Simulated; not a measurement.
# Changing one interface of CoSi2/GaP/CoSi2, part 2 of 7

Aim: how does a layer inserted at one face change the conductance of CoSi2/GaP/CoSi2? Both electrodes are CoSi2 fluorite(111) turned by 180 degrees (type B); the barrier is GaP zinc blende(111) (whole bilayers). In the first transport cell, after relaxation, the nearest pair of electrode and barrier is Si–P at 2.30 Å, along the normal, at the lower face and Si–Ga at 2.51 Å, along the normal, at the upper one. Added layers are forced onto the same net, whatever their own spacing. All share a net of side 3.843 Å, which strains the lower electrode by +1.4 % and the barrier by -1.4 %, against typed lattice constants near PBE's. The first steps treat the bulk electrodes alone.

PBE DFT, plane waves, PAW files (the session's first sound run).

So far: Set-up; The strained electrode.

### Step 3. Relaxing the interfaces, 14 atoms

System of this step: CoSi2/GaP/CoSi2. The cell holds 14 atoms: 6 Si, 2 Co, 3 P and 3 Ga. Cell: a = 3.843 Å, b = 3.843 Å, c = 33.965 Å, α = 90.0°, β = 90.0°, γ = 120.0°. Vacuum lies along c.

The starting distances are typed guesses, too rough for a quantity that is exponential in distance. A short slab in vacuum serves: only the barrier and the layers next to it are taken over, and later cells can add or drop layers in the barrier's middle. The dipole correction removes the field that unlike faces would set up across the vacuum.

Contents of input.yaml:

```yaml
crystal:
  lattice:
    - [3.843, 0.0, 0.0]
    - [-1.9215, 3.3281356267, 0.0]
    - [0.0, 0.0, 33.9647770691]
  atoms:
    - { symbol: Si, position: [0.66666667, 0.33333333, 0.2355381277] }
    - { symbol: Si, position: [0.0, 0.0, 0.2806489523] }
    - { symbol: Co, position: [0.66666667, 0.33333333, 0.3032043646] }
    - { symbol: Si, position: [0.33333333, 0.66666667, 0.3257597769] }
    - { symbol: P, position: [0.33333333, 0.66666667, 0.39141603] }
    - { symbol: Ga, position: [0.66666667, 0.33333333, 0.4150550967] }
    - { symbol: P, position: [0.66666667, 0.33333333, 0.4859722967] }
    - { symbol: Ga, position: [0.0, 0.0, 0.5096113634] }
    - { symbol: P, position: [0.0, 0.0, 0.5805285634] }
    - { symbol: Ga, position: [0.33333333, 0.66666667, 0.6041676301] }
    - { symbol: Si, position: [0.33333333, 0.66666667, 0.6742402231] }
    - { symbol: Co, position: [0.0, 0.0, 0.6967956354] }
    - { symbol: Si, position: [0.66666667, 0.33333333, 0.7193510477] }
    - { symbol: Si, position: [0.0, 0.0, 0.7644618723] }
kpoints:
  mp_grid: { grid: [8, 8, 1] }
scf:
  occupations: { method: fermi_dirac, width: 0.1 }
  max_iter: 150
hamiltonian:
  xc: pbe
efield:
  axis: 3
  dipole_correction: true
relax:
  f_tol: 0.04
  max_steps: 60
output:
  forces: true
```

Launch:

```sh
$ dft run input.yaml --threads 8 --pin off --max-ram 24576MiB --backend cpu --events-out ev --progress --plain --runs-dir out
```

Numbers of over 12 decimals in the logs are rounded to 6 here.

The log of the run:

```text
[...]
Crystal: 14 atoms, lattice volume = 434.410 Å³
Basis set: ecut = 420 eV, 8453 PW (Γ), exchange–correlation on 54×54×480 points (8 copies of the dense FFT grid, shifted against one another)
Bands: 70, of which v1, the nominal top of the filled ones, is band 56 counted from 1 (55 counted from 0)
Symmetry: 6 space group operations
[...]
k-points: 10 of 64 (time reversal used)
[...]
SCF iter   1: F=—  HF=-27683.765902 eV  |F-HF|=—  |Δ(HF+E_count)|=         —  Δρ=5.90e-3  dr2=4.74e-1  ethr=1.77e-3  p=0.013 e·Å  D=5.21e-3 V/Å  ΔV_dip=-0.18 eV  dr2_dipole=1.86e-1  V_vac-E_F(+/−)=4.82/5.00 eV  ⟨swp⟩=10.2  Hψ=3770  notcnv=0  defer=4
efield: sawtooth ramp at fractional position 0.9500 (placed from the atoms, in the widest stretch of the axis that holds none; the zero of the levels goes with the place), width 0.1000; the density the first Hamiltonian is built on has a dipole p = 0.013 e·Å; the dipole correction subtracts the counter field D = 5.21e-3 V/Å, which shifts the + side's vacuum level by -0.18 eV against the − side's; the planar-averaged density in the ramp window peaks in size at 2.9e-5 e/Å³
[...]
SCF iter   2: F=—  HF=-27683.778654 eV  |F-HF|=—  |Δ(HF+E_count)|=   1.28e-2  Δρ=1.21e-2  dr2=5.06e-1  ethr=4.23e-4  p=0.017 e·Å  D=7.03e-3 V/Å  ΔV_dip=-0.24 eV  dr2_dipole=1.50e-2  V_vac-E_F(+/−)=5.00/5.24 eV  ⟨swp⟩=2.1  Hψ=1073  notcnv=0  defer=18
[...]
SCF iter   7: F=-27683.746159 eV  HF=-27683.746171 eV  |F-HF|=1.16e-5  |Δ(HF+E_count)|=   5.78e-6  Δρ=2.63e-5  dr2=1.68e-5  ethr=3.57e-8  p=0.018 e·Å  D=7.46e-3 V/Å  ΔV_dip=-0.25 eV  dr2_dipole=9.93e-7  V_vac-E_F(+/−)=5.06/5.31 eV  ⟨swp⟩=3.7  Hψ=2835  notcnv=0
SCF 1 converged in 7 iterations: F = -27683.746159 eV  dr2 = 1.68e-5
[...]
relax step   1: F+E_penalty+E_count = -27683.74615909 eV  Δ(F+E_penalty+E_count) = +0.000e0 eV  max|allowed force component| = 1.245e0 eV/Å  Δτ_max = 0.0000 Å  (7 SCF iters, dr2 threshold 4.00e-5 eV, accepted)
[...]
SCF iter   1: F=—  HF=-27683.930774 eV  |F-HF|=—  |Δ(HF+E_count)|=         —  Δρ=5.00e-3  dr2=4.47e-1  ethr=3.94e-4  p=0.018 e·Å  D=7.46e-3 V/Å  ΔV_dip=-0.25 eV  dr2_dipole=1.96e-1  V_vac-E_F(+/−)=5.02/5.28 eV  ⟨swp⟩=2.0  Hψ=2331  notcnv=0  defer=19
efield: sawtooth ramp at fractional position 0.9500 (handed on by an earlier solve), width 0.1000; the density the first Hamiltonian is built on has a dipole p = 0.018 e·Å; the dipole correction subtracts the counter field D = 7.46e-3 V/Å, which shifts the + side's vacuum level by -0.25 eV against the − side's; the planar-averaged density in the ramp window peaks in size at 5.6e-6 e/Å³
[...]
SCF iter   2: F=—  HF=-27683.911980 eV  |F-HF|=—  |Δ(HF+E_count)|=   1.88e-2  Δρ=3.89e-3  dr2=6.51e-2  ethr=3.94e-4  p=0.022 e·Å  D=9.23e-3 V/Å  ΔV_dip=-0.31 eV  dr2_dipole=6.07e-4  V_vac-E_F(+/−)=4.96/5.28 eV  ⟨swp⟩=2.3  Hψ=1056  notcnv=0  defer=19
[...]
SCF iter   8: F=-27683.898628 eV  HF=-27683.898632 eV  |F-HF|=3.67e-6  |Δ(HF+E_count)|=   4.44e-6  Δρ=3.19e-5  dr2=6.76e-6  ethr=5.31e-8  p=0.024 e·Å  D=9.79e-3 V/Å  ΔV_dip=-0.33 eV  dr2_dipole=7.93e-7  V_vac-E_F(+/−)=5.01/5.35 eV  ⟨swp⟩=4.0  Hψ=1940  notcnv=0
SCF 2 converged in 8 iterations: F = -27683.898628 eV  dr2 = 6.76e-6
relax step   2: F+E_penalty+E_count = -27683.89862787 eV  Δ(F+E_penalty+E_count) = -1.525e-1 eV  max|allowed force component| = 7.187e-1 eV/Å  Δτ_max = 0.0966 Å  (8 SCF iters, dr2 threshold 9.69e-5 eV, accepted)
SCF iter   1: F=—  HF=-27683.977705 eV  |F-HF|=—  |Δ(HF+E_count)|=         —  Δρ=4.27e-3  dr2=2.71e-1  ethr=2.21e-3  p=0.024 e·Å  D=9.80e-3 V/Å  ΔV_dip=-0.33 eV  dr2_dipole=1.90e-1  V_vac-E_F(+/−)=4.99/5.32 eV  ⟨swp⟩=4.0  Hψ=1487  notcnv=0  defer=20
[...]
SCF iter   7: F=-27683.957680 eV  HF=-27683.957695 eV  |F-HF|=1.46e-5  |Δ(HF+E_count)|=   1.35e-6  Δρ=5.35e-5  dr2=1.68e-5  ethr=2.88e-8  p=0.033 e·Å  D=1.35e-2 V/Å  ΔV_dip=-0.46 eV  dr2_dipole=1.09e-6  V_vac-E_F(+/−)=4.95/5.41 eV  ⟨swp⟩=4.8  Hψ=2408  notcnv=0
SCF 3 converged in 7 iterations: F = -27683.957680 eV  dr2 = 1.68e-5
relax step   3: F+E_penalty+E_count = -27683.95768042 eV  Δ(F+E_penalty+E_count) = -5.905e-2 eV  max|allowed force component| = 1.899e-1 eV/Å  Δτ_max = 0.0675 Å  (7 SCF iters, dr2 threshold 3.23e-5 eV, accepted)
[...]
relax step   4: F+E_penalty+E_count = -27683.96436546 eV  Δ(F+E_penalty+E_count) = -6.685e-3 eV  max|allowed force component| = 9.462e-2 eV/Å  Δτ_max = 0.0574 Å  (8 SCF iters, dr2 threshold 2.52e-6 eV, accepted)
SCF iter   1: F=—  HF=-27683.965358 eV  |F-HF|=—  |Δ(HF+E_count)|=         —  Δρ=9.70e-4  dr2=7.35e-3  ethr=3.02e-5  p=0.032 e·Å  D=1.35e-2 V/Å  ΔV_dip=-0.46 eV  dr2_dipole=2.41e-3  V_vac-E_F(+/−)=4.96/5.42 eV  ⟨swp⟩=2.0  Hψ=1286  notcnv=0  defer=20
[...]
SCF iter   8: F=-27683.965106 eV  HF=-27683.965106 eV  |F-HF|=4.84e-8  |Δ(HF+E_count)|=   3.94e-8  Δρ=3.36e-6  dr2=5.04e-8  ethr=8.93e-11  p=0.032 e·Å  D=1.32e-2 V/Å  ΔV_dip=-0.45 eV  dr2_dipole=7.23e-9  V_vac-E_F(+/−)=4.95/5.40 eV  ⟨swp⟩=4.8  Hψ=2434  notcnv=0
SCF 5 converged in 8 iterations: F = -27683.965106 eV  dr2 = 5.04e-8
relax step   5: F+E_penalty+E_count = -27683.96510577 eV  Δ(F+E_penalty+E_count) = -7.403e-4 eV  max|allowed force component| = 8.142e-3 eV/Å  Δτ_max = 0.0096 Å  (8 SCF iters, accepted)
SCF converged after 8 iterations
Free energy (F): -27683.965106 eV
[...]
Internal energy: -27683.760456 eV  (E = F + TS)
E sigma→0 (E₀):  -27683.862781 eV
Entropy (-TS):   -0.204650 eV (-14.618 meV/atom)
Fermi energy:    2.678272 eV
Dipole field:    D = 0.013316 V/Å  (p = 0.031968 e·Å, saw-weighted, corrected)
Work function:   Φ+ = 4.9519 eV   Φ− = 5.4042 eV
Levels:          The Fermi level and band energies are counted from a zero that moves with the ramp; work functions are not
[...]
--- Forces (eV/Å), atoms counted from 1 ---
  atom   1  Si    -0.00000000     0.00000000     0.00814686
  atom   2  Si    -0.00000000     0.00000000     0.00368344
  atom   3  Co    -0.00000000     0.00000000    -0.00691614
  atom   4  Si     0.00000000    -0.00000000     0.00136825
  atom   5  P     -0.00000000     0.00000000    -0.00411772
  atom   6  Ga     0.00000000    -0.00000000    -0.00409220
  atom   7  P     -0.00000000     0.00000000     0.00263486
  atom   8  Ga     0.00000000    -0.00000000    -0.00372780
  atom   9  P     -0.00000000     0.00000000     0.00388966
  atom  10  Ga     0.00000000    -0.00000000    -0.00098021
  atom  11  Si     0.00000000     0.00000000     0.00104172
  atom  12  Co    -0.00000000     0.00000000    -0.00133037
  atom  13  Si    -0.00000000     0.00000000     0.00039894
  atom  14  Si     0.00000000    -0.00000000     0.00007393
  max |Σ_I F_I| component: 7.32e-5 eV/Å
--- Relaxed structure (5 steps of the walk, 5 accepted, 0 SCFs on fresh bases) ---
  F+E_penalty+E_count = -27683.96510577 eV   max|allowed force component| = 8.142e-3 eV/Å
  atoms:
    - { symbol: Si, position: [0.666667, 0.333333, 0.233918] }
    - { symbol: Si, position: [2.4420382413433396e-17, -6.608470383688816e-17, 0.281997] }
    - { symbol: Co, position: [0.666667, 0.333333, 0.298455] }
    - { symbol: Si, position: [0.333333, 0.666667, 0.324088] }
    - { symbol: P, position: [0.333333, 0.666667, 0.391803] }
    - { symbol: Ga, position: [0.666667, 0.333333, 0.416034] }
    - { symbol: P, position: [0.666667, 0.333333, 0.486145] }
    - { symbol: Ga, position: [2.4167502968316897e-17, -6.608470383688813e-17, 0.510187] }
    - { symbol: P, position: [2.3934347454099347e-17, -6.608470383688812e-17, 0.580391] }
    - { symbol: Ga, position: [0.333333, 0.666667, 0.604624] }
    - { symbol: Si, position: [0.333333, 0.666667, 0.678493] }
    - { symbol: Co, position: [2.431973437093896e-17, -6.60847038368881e-17, 0.697836] }
    - { symbol: Si, position: [0.666667, 0.333333, 0.719922] }
    - { symbol: Si, position: [2.345456384374427e-17, -6.60847038368881e-17, 0.762858] }
```

Wall time 28 s (8 threads of Arm Neoverse N1, shared host); peak memory 1.5 GiB; 3.6 min of CPU time.

Relaxation path:

```csv
step,energy less that of the first step (eV),largest force component (eV/Å)
1,0.0000,1.2450
2,-0.1525,0.7187
3,-0.2115,0.1899
4,-0.2182,0.0946
5,-0.2189,0.0081
```

The run keeps the 6 symmetry operations that it works with, so distortions that break them were not tested.

The atoms that moved most (Å):

```csv
atom,dx,dy,dz,length
Co3,0.000,0.000,-0.161,0.161
Si11,0.000,0.000,0.144,0.144
Si4,0.000,0.000,-0.057,0.057
Si1,0.000,0.000,-0.055,0.055
Si14,0.000,0.000,-0.054,0.054
Si2,0.000,0.000,0.046,0.046
Co12,0.000,0.000,0.035,0.035
Ga6,0.000,0.000,0.033,0.033
```

Numbers from this step:

```yaml
free_energy: -27683.9651 eV
fermi_energy: 2.678 eV
work_function_upper_face: 4.952 eV
work_function_lower_face: 5.404 eV
dipole_moment: 0.03197 e·Å
dipole_field: 0.01332 V/Å
```

The largest force component on a free atom ends at 0.0081 eV/Å. The work functions of the outer faces are 5.40 and 4.95 eV.

(Continued in part 3 of 7.)

[Logs are printed without paths, hosts, clocks, repeated set-up lines and the standing remarks that a program may print on its own settings, such as how far it seeks lower states.]

[Hosts, paths, dates, database ids (printed as entryN), source tags and the programs' standing remarks are cut or masked in the printed files.]
